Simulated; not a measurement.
# λ, α²F and ρ(T) of Pd-Rh-Rh-Pd stack of (111) layers

Aim: how strongly do electrons couple to phonons in Pd-Rh-Rh-Pd stack of (111) layers, and what resistivity does that give?

Main program and level: unnamed code; DFT PBEsol, scalar-relativistic, plane waves, PAW; PAW set soft_1.

## (1) The starting structure

The cell holds 4 atoms: 2 Pd and 2 Rh. Cell: a = 2.687 Å, b = 2.687 Å, c = 17.582 Å, α = 90.0°, β = 90.0°, γ = 120.0°. Vacuum lies along c.

## (2) Rough relaxation

The start is far from rest, so a relaxation with loose thresholds does the first part.

input.yaml reads:

```yaml
crystal:
  lattice:
    - [2.68701, 0.0, 0.0]
    - [-1.3435, 2.32702, 0.0]
    - [0.0, 0.0, 17.58179]
  atoms:
    - { symbol: Pd, position: [0.0, 0.0, 0.31282361] }
    - { symbol: Rh, position: [0.33333333, 0.66666667, 0.43760787] }
    - { symbol: Rh, position: [0.66666667, 0.33333333, 0.56239213] }
    - { symbol: Pd, position: [0.0, 0.0, 0.68717639] }
  periodic: [true, true, false]
kpoints:
  mp_grid: { grid: [9, 9, 1] }
hamiltonian:
  xc: pbesol
  pseudopotentials: { kind: paw, paw: { folder: soft_1 }, xc_functional: pbe }
scf:
  occupations: { method: gaussian, width: 0.1 }
output:
  forces: true
  stress: true
  eigenvalues: true
relax:
  adjacent_minimum: "off"
  f_tol: 0.05
  max_steps: 80
  cell: { stress_2d_tol: 0.02 }
```

The run is started by

```console
$ dft run input.yaml --threads 4 --pin off --max-ram 12288MiB --backend cpu --events-out ev --progress --plain --runs-dir out
```

Numbers of over 12 decimals in the logs are rounded to 6 here.

The log of the run:

```text
Warning: crystal.periodic: the lattice vector that does not repeat stood 0.000° off the slab's normal, 17.582 Å along it as the deck builds it. The run solves the slab on a vector along the normal, 36.964 Å long, with every atom where it was (on the deck's vector they left 11.00 Å outside them, and the widest stretch free of ions among them is 2.19 Å). A fractional position that the run reports is one of the run's ce [...]
The last accepted step is kept in <dir> (removed where the run ends without a failure and the disk answers)
crystal.periodic: the lattice vector that does not repeat stood 0.000° off the slab's normal, 17.582 Å along it as the deck builds it. The run solves the slab on a vector along the normal, 36.964 Å long, with every atom where it was (on the deck's vector they left 11.00 Å outside them, and the widest stretch free of ions among them is 2.19 Å). A fractional position that the run reports is one of the run's cell, which [...]
Engine: dft, aarch64-unknown-linux-gnu
Pseudopotentials: kind: paw
Pseudopotential: Pd, paw, valence charge 18, recommended cutoff 420 eV (normal), soft_1/Pd.paw
Pseudopotential: Rh, paw, valence charge 17, recommended cutoff 420 eV (normal), soft_1/Rh.paw
Functional definition: PBEsol
  exchange = pbesol_x
  correlation = pbesol_c
Crystal: 4 atoms, lattice volume = 231.123 Å³
Basis set: ecut = 420 eV, 4605 PW (Γ), exchange–correlation on 36×36×500 points (8 copies of the dense FFT grid, shifted against one another)
Bands: 42, of which v1, the nominal top of the filled ones, is band 35 counted from 1 (34 counted from 0)
Symmetry: 12 space group operations
Space group: P-3m1 (ITA 164), of the structure as read, at distance tolerance 6.1e-5 Å
k-points: 12 of 81
Non-local potential: Pd, projectors of the file, l = 0: 2, l = 1: 2, l = 2: 2, l = 3: 1
Non-local potential: Rh, projectors of the file, l = 0: 3, l = 1: 2, l = 2: 2, l = 3: 1
PAW form: soft (Blöchl's): semilocal exchange-correlation on the pseudo side does not see the compensation charge
PAW frozen core: Pd, regenerated for the run's functional, and the local potential with it (the file was generated under x = pbe(κ = 0.804, μ = 0.219515), c = pbe(β = 0.066725))
PAW frozen core: Rh, regenerated for the run's functional, and the local potential with it (the file was generated under x = pbe(κ = 0.804, μ = 0.219515), c = pbe(β = 0.066725))
PAW one-centre angular grid: Pd, 590 points (default); XC on 64 Gauss nodes
PAW one-centre angular grid: Rh, 590 points (default); XC on 64 Gauss nodes
Initial density: superposition of atomic densities (neutral atoms: chi_scale 0, normalization atom)
Initial wavefunctions: pseudopotential atomic-orbital guess
Functional: x = pbesol(κ = 0.804, μ = 0.123457), c = pbesol(β = 0.046)
SCF iter   1: F=—  HF=-26498.422004 eV  |F-HF|=—  |Δ(HF+E_count)|=         —  Δρ=1.41e-1  dr2=1.87e2  ethr=3.10e-3  ⟨swp⟩=17.6  Hψ=4076  notcnv=0  defer=2
preconditioner: auto → LDOS  [metal: Δε(μ)=0.068 eV  Ē_g=6.660 eV  σ=0.100 eV  W_gap=0.37  n_scr=26 (ndim 8)  ℏωp=15.1 eV  f_vac=0.726  D(μ)=5.95/eV (n_scr^D=24)  β→1.0]
SCF iter   2: F=—  HF=-26496.414140 eV  |F-HF|=—  |Δ(HF+E_count)|=    2.01e0  Δρ=1.09e-1  dr2=2.90e1  ethr=3.10e-3  ⟨swp⟩=5.2  Hψ=1655  notcnv=0  defer=15
SCF iter   3: F=—  HF=-26489.694984 eV  |F-HF|=—  |Δ(HF+E_count)|=    6.72e0  Δρ=2.29e-2  dr2=1.19e0  ethr=3.10e-3  ⟨swp⟩=4.0  Hψ=1461  notcnv=0  defer=15
SCF iter   4: F=—  HF=-26489.630608 eV  |F-HF|=—  |Δ(HF+E_count)|=   6.44e-2  Δρ=1.35e-2  dr2=1.46e0  ethr=1.70e-3  ⟨swp⟩=3.4  Hψ=1202  notcnv=0  defer=13
SCF iter   5: F=—  HF=-26489.561778 eV  |F-HF|=—  |Δ(HF+E_count)|=   6.88e-2  Δρ=8.15e-3  dr2=5.84e-1  ethr=1.70e-3  ⟨swp⟩=2.1  Hψ=549  notcnv=0  defer=13
SCF iter   6: F=—  HF=-26489.543133 eV  |F-HF|=—  |Δ(HF+E_count)|=   1.86e-2  Δρ=1.08e-3  dr2=6.93e-3  ethr=8.35e-4  ⟨swp⟩=3.4  Hψ=752  notcnv=0  defer=13
SCF iter   7: F=—  HF=-26489.545347 eV  |F-HF|=—  |Δ(HF+E_count)|=   2.21e-3  Δρ=7.82e-4  dr2=1.84e-3  ethr=9.91e-6  ⟨swp⟩=4.2  Hψ=1398  notcnv=0  defer=13
SCF iter   8: F=—  HF=-26489.545058 eV  |F-HF|=—  |Δ(HF+E_count)|=   2.89e-4  Δρ=1.70e-4  dr2=1.47e-4  ethr=2.62e-6  ⟨swp⟩=3.3  Hψ=1027  notcnv=0  defer=13
SCF iter   9: F=—  HF=-26489.545038 eV  |F-HF|=—  |Δ(HF+E_count)|=   1.96e-5  Δρ=1.06e-4  dr2=3.84e-5  ethr=2.10e-7  ⟨swp⟩=3.4  Hψ=1179  notcnv=0  defer=13
SCF iter  10: F=—  HF=-26489.544957 eV  |F-HF|=—  |Δ(HF+E_count)|=   8.19e-5  Δρ=7.80e-5  dr2=4.06e-5  ethr=5.49e-8  ⟨swp⟩=2.9  Hψ=890  notcnv=0  defer=13
SCF iter  11: F=—  HF=-26489.544953 eV  |F-HF|=—  |Δ(HF+E_count)|=   3.70e-6  Δρ=2.77e-5  dr2=5.42e-6  ethr=5.49e-8  ⟨swp⟩=1.6  Hψ=620  notcnv=0  defer=13
SCF iter  12: F=—  HF=-26489.544953 eV  |F-HF|=—  |Δ(HF+E_count)|=   3.19e-7  Δρ=1.04e-5  dr2=5.43e-7  ethr=7.74e-9  ⟨swp⟩=3.2  Hψ=1051  notcnv=0  defer=13
SCF iter  13: F=—  HF=-26489.544953 eV  |F-HF|=—  |Δ(HF+E_count)|=   3.58e-8  Δρ=6.34e-6  dr2=2.07e-7  ethr=1.43e-10  ⟨swp⟩=20.3  Hψ=3372  notcnv=0
SCF iter  14: F=-26489.544953 eV  HF=-26489.544953 eV  |F-HF|=1.16e-8  |Δ(HF+E_count)|=   4.12e-8  Δρ=2.21e-6  dr2=1.86e-8  ethr=1.43e-10  ⟨swp⟩=8.6  Hψ=2292  notcnv=0
SCF 1 converged in 14 iterations: F = -26489.544953 eV  dr2 = 1.86e-8
  greatest PAW one-centre occupation: 0.999 electrons in one spin orbital (limit 2), on the Rh atom at site 2 (counted from 0), in its partial waves of l = 0
relax step   1: F+E_penalty+E_count = -26489.54495312 eV  Δ(F+E_penalty+E_count) = +0.000e0 eV  max|allowed force component| = 1.062e0 eV/Å  Δτ_max = 0.0000 Å  P = -2.411 N/m  Ω = 231.123 Å³  fix = [c, alpha, beta]  reactions: c +0.000 N/m  (14 SCF iters, dr2 threshold 1.00e-7 eV, accepted)
Crystal: 4 atoms, lattice volume = 228.407 Å³
Basis set: ecut = 420 eV, 4557 PW (Γ), exchange–correlation on 36×36×500 points (8 copies of the dense FFT grid, shifted against one another)
Initial density: handed on by an earlier stage of this run
Initial wavefunctions: those handed on with the density
iter 1 solved again at ethr=4.34e-5 eV; its pass at ethr=3.10e-3 eV (dr2=3.04e-2 eV) is discarded
SCF iter   1: F=—  HF=-26489.601523 eV  |F-HF|=—  |Δ(HF+E_count)|=         —  Δρ=5.58e-3  dr2=2.90e-2  ethr=4.34e-5  ⟨swp⟩=4.4  Hψ=3516  notcnv=0
preconditioner: auto → LDOS  [metal: Δε(μ)=0.025 eV  Ē_g=6.624 eV  σ=0.100 eV  W_gap=0.14  n_scr=26 (ndim 8)  ℏωp=15.1 eV  f_vac=0.722  D(μ)=7.79/eV (n_scr^D=28)  β→1.0]
SCF iter   2: F=—  HF=-26489.603949 eV  |F-HF|=—  |Δ(HF+E_count)|=   2.43e-3  Δρ=2.94e-3  dr2=3.46e-2  ethr=4.15e-5  ⟨swp⟩=3.2  Hψ=1196  notcnv=0
[...]
SCF iter   3: F=—  HF=-26489.608519 eV  |F-HF|=—  |Δ(HF+E_count)|=   1.20e-2  Δρ=5.77e-4  dr2=3.31e-3  ethr=4.50e-5  ⟨swp⟩=3.0  Hψ=1117  notcnv=0
SCF iter   4: F=—  HF=-26489.608658 eV  |F-HF|=—  |Δ(HF+E_count)|=   1.40e-4  Δρ=3.91e-4  dr2=9.20e-4  ethr=4.73e-6  ⟨swp⟩=3.2  Hψ=998  notcnv=0
SCF iter   5: F=—  HF=-26489.608564 eV  |F-HF|=—  |Δ(HF+E_count)|=   9.47e-5  Δρ=1.29e-4  dr2=3.01e-4  ethr=1.31e-6  ⟨swp⟩=3.6  Hψ=995  notcnv=0
SCF iter   6: F=—  HF=-26489.608513 eV  |F-HF|=—  |Δ(HF+E_count)|=   5.11e-5  Δρ=5.03e-5  dr2=7.45e-6  ethr=4.30e-7  ⟨swp⟩=2.0  Hψ=695  notcnv=0
SCF iter   7: F=—  HF=-26489.608519 eV  |F-HF|=—  |Δ(HF+E_count)|=   6.37e-6  Δρ=2.59e-5  dr2=2.00e-6  ethr=1.06e-8  ⟨swp⟩=3.8  Hψ=1223  notcnv=0
SCF iter   8: F=—  HF=-26489.608520 eV  |F-HF|=—  |Δ(HF+E_count)|=   9.10e-7  Δρ=1.55e-5  dr2=7.77e-7  ethr=2.86e-9  ⟨swp⟩=4.0  Hψ=1296  notcnv=0
SCF iter   9: F=-26489.608520 eV  HF=-26489.608520 eV  |F-HF|=1.68e-7  |Δ(HF+E_count)|=   7.37e-8  Δρ=6.87e-6  dr2=2.35e-7  ethr=5.71e-10  ⟨swp⟩=13.9  Hψ=2930  notcnv=0
SCF 3 converged in 9 iterations: F = -26489.608520 eV  dr2 = 2.35e-7
relax step   3: F+E_penalty+E_count = -26489.60851959 eV  Δ(F+E_penalty+E_count) = -1.217e-2 eV  max|allowed force component| = 8.248e-2 eV/Å  Δτ_max = 0.0378 Å  P = -0.974 N/m  Ω = 229.250 Å³  energy of the carried Pulay correction = +2.077e-4 eV  fix = [c, alpha, beta]  reactions: c -0.000 N/m  (9 SCF iters, dr2 threshold 4.00e-7 eV, accepted)
[...]
relax step   4: F+E_penalty+E_count = -26489.61021802 eV  Δ(F+E_penalty+E_count) = -1.698e-3 eV  max|allowed force component| = 2.828e-2 eV/Å  Δτ_max = 0.0141 Å  P = +0.066 N/m  Ω = 228.797 Å³  energy of the carried Pulay correction = +2.583e-4 eV  fix = [c, alpha, beta]  reactions: c +0.000 N/m  (7 SCF iters, dr2 threshold 4.00e-7 eV, accepted)
[...]
relax step   5: F+E_penalty+E_count = -26489.61025355 eV  Δ(F+E_penalty+E_count) = -3.553e-5 eV  max|allowed force component| = 1.104e-4 eV/Å  Δτ_max = 0.0011 Å  P = +0.002 N/m  Ω = 228.849 Å³  energy of the carried Pulay correction = +2.525e-4 eV  fix = [c, alpha, beta]  reactions: c +0.000 N/m  (6 SCF iters, dr2 threshold 4.02e-9 eV, accepted)
Initial wavefunctions: pseudopotential atomic-orbital guess (no wavefunctions were taken with the density)
iter 1 solved again at ethr=1.63e-6 eV; its pass at ethr=3.10e-3 eV (dr2=1.14e-3 eV) is discarded
SCF iter   1: F=—  HF=-26489.610033 eV  |F-HF|=—  |Δ(HF+E_count)|=         —  Δρ=1.09e-5  dr2=9.16e-8  ethr=1.63e-6  ⟨swp⟩=5.2  Hψ=5901  notcnv=0
eigensolver tolerance schedule: the retry pair's looser diagonalisation over-reported the residual by 12450.62 of it (diagonalisation noise at an unbounded share of the residual, at the tolerance the schedule requests for it); recorded, not acted on — ethr = c·dr2/N_el stays at c = 1.0e-1
preconditioner: auto → LDOS  [metal: Δε(μ)=0.059 eV  Ē_g=6.603 eV  σ=0.100 eV  W_gap=0.32  n_scr=26 (ndim 8)  ℏωp=15.1 eV  f_vac=0.720  D(μ)=8.38/eV (n_scr^D=30)  β→1.0]
SCF iter   2: F=—  HF=-26489.609986 eV  |F-HF|=—  |Δ(HF+E_count)|=   4.70e-5  Δρ=9.84e-6  dr2=3.17e-7  ethr=1.31e-10  ⟨swp⟩=7.1  Hψ=2371  notcnv=0
SCF iter   3: F=—  HF=-26489.609986 eV  |F-HF|=—  |Δ(HF+E_count)|=   5.18e-8  Δρ=1.33e-6  dr2=2.99e-9  ethr=1.31e-10  ⟨swp⟩=2.9  Hψ=1100  notcnv=0
SCF iter   4: F=—  HF=-26489.609986 eV  |F-HF|=—  |Δ(HF+E_count)|=   3.86e-9  Δρ=9.55e-7  dr2=2.92e-9  ethr=4.27e-12  ⟨swp⟩=3.5  Hψ=1296  notcnv=0
SCF iter   5: F=—  HF=-26489.609986 eV  |F-HF|=—  |Δ(HF+E_count)|=   1.13e-9  Δρ=2.91e-7  dr2=1.63e-9  ethr=4.17e-12  ⟨swp⟩=2.7  Hψ=835  notcnv=0
SCF iter   6: F=—  HF=-26489.609986 eV  |F-HF|=—  |Δ(HF+E_count)|=  7.79e-10  Δρ=2.85e-7  dr2=6.07e-10  ethr=2.32e-12  ⟨swp⟩=3.3  Hψ=915  notcnv=0
SCF iter   7: F=—  HF=-26489.609986 eV  |F-HF|=—  |Δ(HF+E_count)|=  9.35e-10  Δρ=1.60e-7  dr2=1.66e-10  ethr=1.00e-12  ⟨swp⟩=3.2  Hψ=907  notcnv=0
SCF iter   8: F=—  HF=-26489.609986 eV  |F-HF|=—  |Δ(HF+E_count)|=  2.33e-10  Δρ=3.13e-8  dr2=4.58e-12  ethr=1.00e-12  ⟨swp⟩=1.8  Hψ=637  notcnv=0
SCF iter   9: F=—  HF=-26489.609986 eV  |F-HF|=—  |Δ(HF+E_count)|=  4.00e-10  Δρ=2.73e-8  dr2=4.28e-12  ethr=1.00e-12  ⟨swp⟩=16.8  Hψ=3902  notcnv=0
SCF iter  10: F=-26489.609986 eV  HF=-26489.609986 eV  |F-HF|=1.75e-10  |Δ(HF+E_count)|=  1.09e-10  Δρ=1.22e-8  dr2=8.40e-13  ethr=1.00e-12  ⟨swp⟩=7.3  Hψ=2808  notcnv=0
SCF 6 converged in 10 iterations: F = -26489.609986 eV  dr2 = 8.40e-13
relax step   6: F+E_penalty+E_count = -26489.60998580 eV  Δ(F+E_penalty+E_count) = +2.678e-4 eV  max|allowed force component| = 1.475e-4 eV/Å  Δτ_max = 0.0000 Å  P = +0.008 N/m  Ω = 228.849 Å³  fix = [c, alpha, beta]  reactions: c +0.000 N/m  stress off target by 8.41e-3 N/m on what of the cell is left free  SCF on the basis re-selected at this cell (its energy is not comparable with the rows above)  (10 SCF iters)
basis re-selected at this cell: Δ(F+E_penalty+E_count) = +2.678e-4 eV, ΔP = +0.007 N/m vs the last step (what re-selecting the basis moved, of the pressure what is left beyond the Pulay correction that the steps carried, after the strain that the cell walked since its last selection, with what the two solves' SCF thresholds leave and, on support functions, any second-order correction that the steps lacked; it is no m [...]
SCF converged after 10 iterations
Free energy (F): -26489.609986 eV
Harris-Foulkes:  -26489.609986 eV  (|F-HF|=1.75e-10)
Internal energy: -26489.568098 eV  (E = F + TS)
E sigma→0 (E₀):  -26489.589042 eV
Entropy (-TS):   -0.041888 eV (-10.472 meV/atom)
Fermi energy:    -5.246889 eV
--- Per-component energies (eV) ---
  E_band       = -2288.367427
  E_kinetic    = 1972.861704
  E_local      = -461276.189151  (includes V_loc(G=0)·N_el)
  E_nonlocal   = 1345.530043
  E_hartree    = 228978.444514
  E_xc         = -676.234616
  E_vxc        = -854.233231  (∫ρ·V_xc dr)
  E_paw        = -14571.046457  (= ΣΔE_a)
  E_vpaw       = -1433.226514  (= ΣTr[D̂ρ^β])
  E_aug_tail   = 0.000570  (compensation charges beyond the density's cutoff)
  E_ewald      = 217735.907843
  E_core_change = 1.157451  (= ΣΔE_core)
  E_smearing   = -0.041888  (= −TS)
  E_closure    = -0.000000  (closes the sum)
  Σ components = -26489.609986   (vs F -26489.609986, Δ=0.00e0)
--- Forces (eV/Å), atoms counted from 1 ---
  atom   1  Pd     0.00000000     0.00000000     0.00003761
  atom   2  Rh    -0.00000000    -0.00000000    -0.00014749
  atom   3  Rh     0.00000000     0.00000000     0.00014749
  atom   4  Pd    -0.00000000     0.00000000    -0.00003761
  max |Σ_I F_I| component: 1.16e-18 eV/Å
--- 2D stress c σ (N/m, compression-positive) ---
        0.008408      -0.000000       0.000000
       -0.000000       0.008408      -0.000000
        0.000000      -0.000000       0.000000
  P = ½ c Tr σ = 0.0084 N/m
--- Band table (eV; the first three rows and the last of 12) ---
  k-point 0: bands = [... 31 lower, -6.3559, -6.3559, -6.2734, -6.2734, -5.8961, -5.8961, -5.1759, -5.0063, ... 3 higher]
  k-point 1: bands = [... 31 lower, -6.7498, -6.6781, -6.6294, -6.3246, -6.2090, -5.8681, -5.2880, -4.9718, ... 3 higher]
  k-point 2: bands = [... 31 lower, -6.9887, -6.9612, -6.7275, -6.2711, -6.1712, -5.8010, -4.9108, -4.5030, ... 3 higher]
  k-point 11: bands = [... 31 lower, -6.5653, -6.0289, -5.5228, -5.1048, -5.1048, 1.6026, 1.7674, 1.7674, ... 3 higher]
--- Relaxed structure (5 steps of the walk, 5 accepted, 1 SCFs on fresh bases) ---
  F+E_penalty+E_count = -26489.60998580 eV   max|allowed force component| = 1.475e-4 eV/Å   (the final SCF, on the basis selected at the relaxed cell)
  cell:  # Å, volume = 228.8487 Å³
    - [2.673757, -2.8725121300727735e-6, 0]
    - [-1.336876, 2.315543, 0]
    - [0, 0, 36.963584]
  atoms:
    - { symbol: Pd, position: [0, 0, 0.148492] }
    - { symbol: Rh, position: [0.333333, 0.666667, 0.209521] }
    - { symbol: Rh, position: [0.666667, 0.333333, 0.266131] }
    - { symbol: Pd, position: [0, 0, 0.327160] }
```

Wall time 12 s (4 threads of Arm Neoverse V2, shared host); peak memory 0.62 GiB; 45 s of CPU time.

Relaxation path:

```tsv
step	energy less that of the first step (eV)	largest force component (eV/Å)	volume (Å³)
1	0.0000	1.0617	231.12
2	-0.0514	0.5147	228.41
3	-0.0636	0.0825	229.25
4	-0.0653	0.0283	228.80
5	-0.0653	0.0001	228.85
6*	-0.0650	0.0001	228.85
```

Relaxation steps marked * repeat the geometry before them on a plane-wave basis chosen anew for their cell, so energy and pressure can jump there.

Forces are held to the 12 operations that the run works with; a distortion that breaks them can't arise in this run.

```tsv
cell as run	before	after	change
a (Å)	2.687	2.674	-0.5 %
b (Å)	2.687	2.674	-0.5 %
```

The atoms that moved most (Å, along periodic axes as changes of fractional coordinates times the final cell, across vacuum about the mean position):

```tsv
atom	dx	dy	dz	length
Rh3	0.000	0.000	-0.051	0.051
Rh2	0.000	0.000	0.051	0.051
Pd4	0.000	0.000	0.011	0.011
Pd1	0.000	0.000	-0.011	0.011
```

Final coordinates:

```xyz
4
Lattice="2.6738 0.0000 0.0000 -1.3369 2.3155 0.0000 0.0000 0.0000 36.9636" Properties=species:S:1:pos:R:3
Pd    0.0000    0.0000    5.4888
Rh    0.0000    1.5437    7.7446
Rh    1.3369    0.7718    9.8371
Pd    0.0000    0.0000   12.0930
```

This step gave:

```
metallic on mesh  : yes
gap on the k-mesh : 0 eV
```

The relaxation ends with a largest force component of 1.5e-4 eV/Å.

## (3) Relaxing cell and atoms

Lattice constant and positions set the bands and the force constants, so the cell is relaxed first.

input.yaml, the sections that differ from step 2:

```yaml
crystal:
  lattice:
    - [2.6737566504, -2.8725e-06, 0.0]
    - [-1.3368758375, 2.3155426191, 0.0]
    - [0.0, 0.0, 36.9635839278]
  atoms:
    - { symbol: Pd, position: [0.0, 0.0, 0.1484920099] }
    - { symbol: Rh, position: [0.3333333333, 0.6666666667, 0.209520917] }
    - { symbol: Rh, position: [0.6666666667, 0.3333333333, 0.2661307415] }
    - { symbol: Pd, position: [0.0, 0.0, 0.3271596486] }
  periodic: [true, true, false]
kpoints:
  mp_grid: { grid: [12, 12, 1] }
relax:
  adjacent_minimum: "off"
  f_tol: 0.005
  max_steps: 80
  cell: { stress_2d_tol: 0.02 }
# hamiltonian, scf, output: as in step 2
```

The log of the run:

```text
[the first part of the log is left out]
  E_aug_tail   = 0.000575  (compensation charges beyond the density's cutoff)
  E_ewald      = 217560.800194
  E_core_change = 1.157451  (= ΣΔE_core)
  E_smearing   = -0.034662  (= −TS)
  E_closure    = 0.000000  (closes the sum)
  Σ components = -26489.627038   (vs F -26489.627038, Δ=0.00e0)
--- Forces (eV/Å), atoms counted from 1 ---
  atom   1  Pd     0.00000000     0.00000000    -0.00009212
  atom   2  Rh    -0.00000000     0.00000000    -0.00123502
[...]
--- Band table (eV; the first three rows and the last of 19) ---
[...]
--- Relaxed structure (4 steps of the walk, 4 accepted, 1 SCFs on fresh bases) ---
[...]
cell:  # Å, volume = 229.2047 Å³
    - [2.675836, -2.8747576924834363e-6, 0]
    - [-1.337915, 2.317343, 0]
    - [0, 0, 36.9635839278]
  atoms:
    - { symbol: Pd, position: [2.3742698228623487e-19, 1.1871338069128393e-19, 0.148693] }
    - { symbol: Rh, position: [0.333333, 0.666667, 0.209430] }
    - { symbol: Rh, position: [0.666667, 0.333333, 0.266222] }
    - { symbol: Pd, position: [-2.3742698228623473e-19, -1.187133806912838e-19, 0.326959] }
[key lines of the parts left out:]
P = ½ c Tr σ = 0.0073 N/m
```

The job ended after 14 s (4 threads; peak memory 0.67 GiB; 55 s of CPU time).

Relaxation path:

```tsv
step	energy less that of the first step (eV)	largest force component (eV/Å)	volume (Å³)
1	0.0000	0.1184	228.85
2	-0.0008	0.0263	229.17
3	-0.0008	0.0029	229.25
4	-0.0008	0.0012	229.20
5	-0.0009	0.0012	229.20
```

The log counts 1 steps on a newly chosen plane-wave basis, not all of them marked here; energy and pressure can jump at such steps.

```tsv
cell as run	before	after	change
a (Å)	2.674	2.676	+0.1 %
b (Å)	2.674	2.676	+0.1 %
```

The relaxed structure:

```xyz
4
Lattice="2.6758 0.0000 0.0000 -1.3379 2.3173 0.0000 0.0000 0.0000 36.9636" Properties=species:S:1:pos:R:3
Pd    0.0000    0.0000    5.4962
Rh    0.0000    1.5449    7.7413
Rh    1.3379    0.7724    9.8405
Pd    0.0000    0.0000   12.0856
```

The relaxation ends with a largest force component of 0.0012 eV/Å.

(Part 1 of 3 ends here.)

[Logs are printed without paths, hosts, clocks, repeated set-up lines and the standing remarks that a program may print on its own settings, such as how far it seeks lower states.]

[Hosts, paths, dates, database ids (printed as entryN), source tags and the programs' standing remarks are cut or masked in the printed files.]
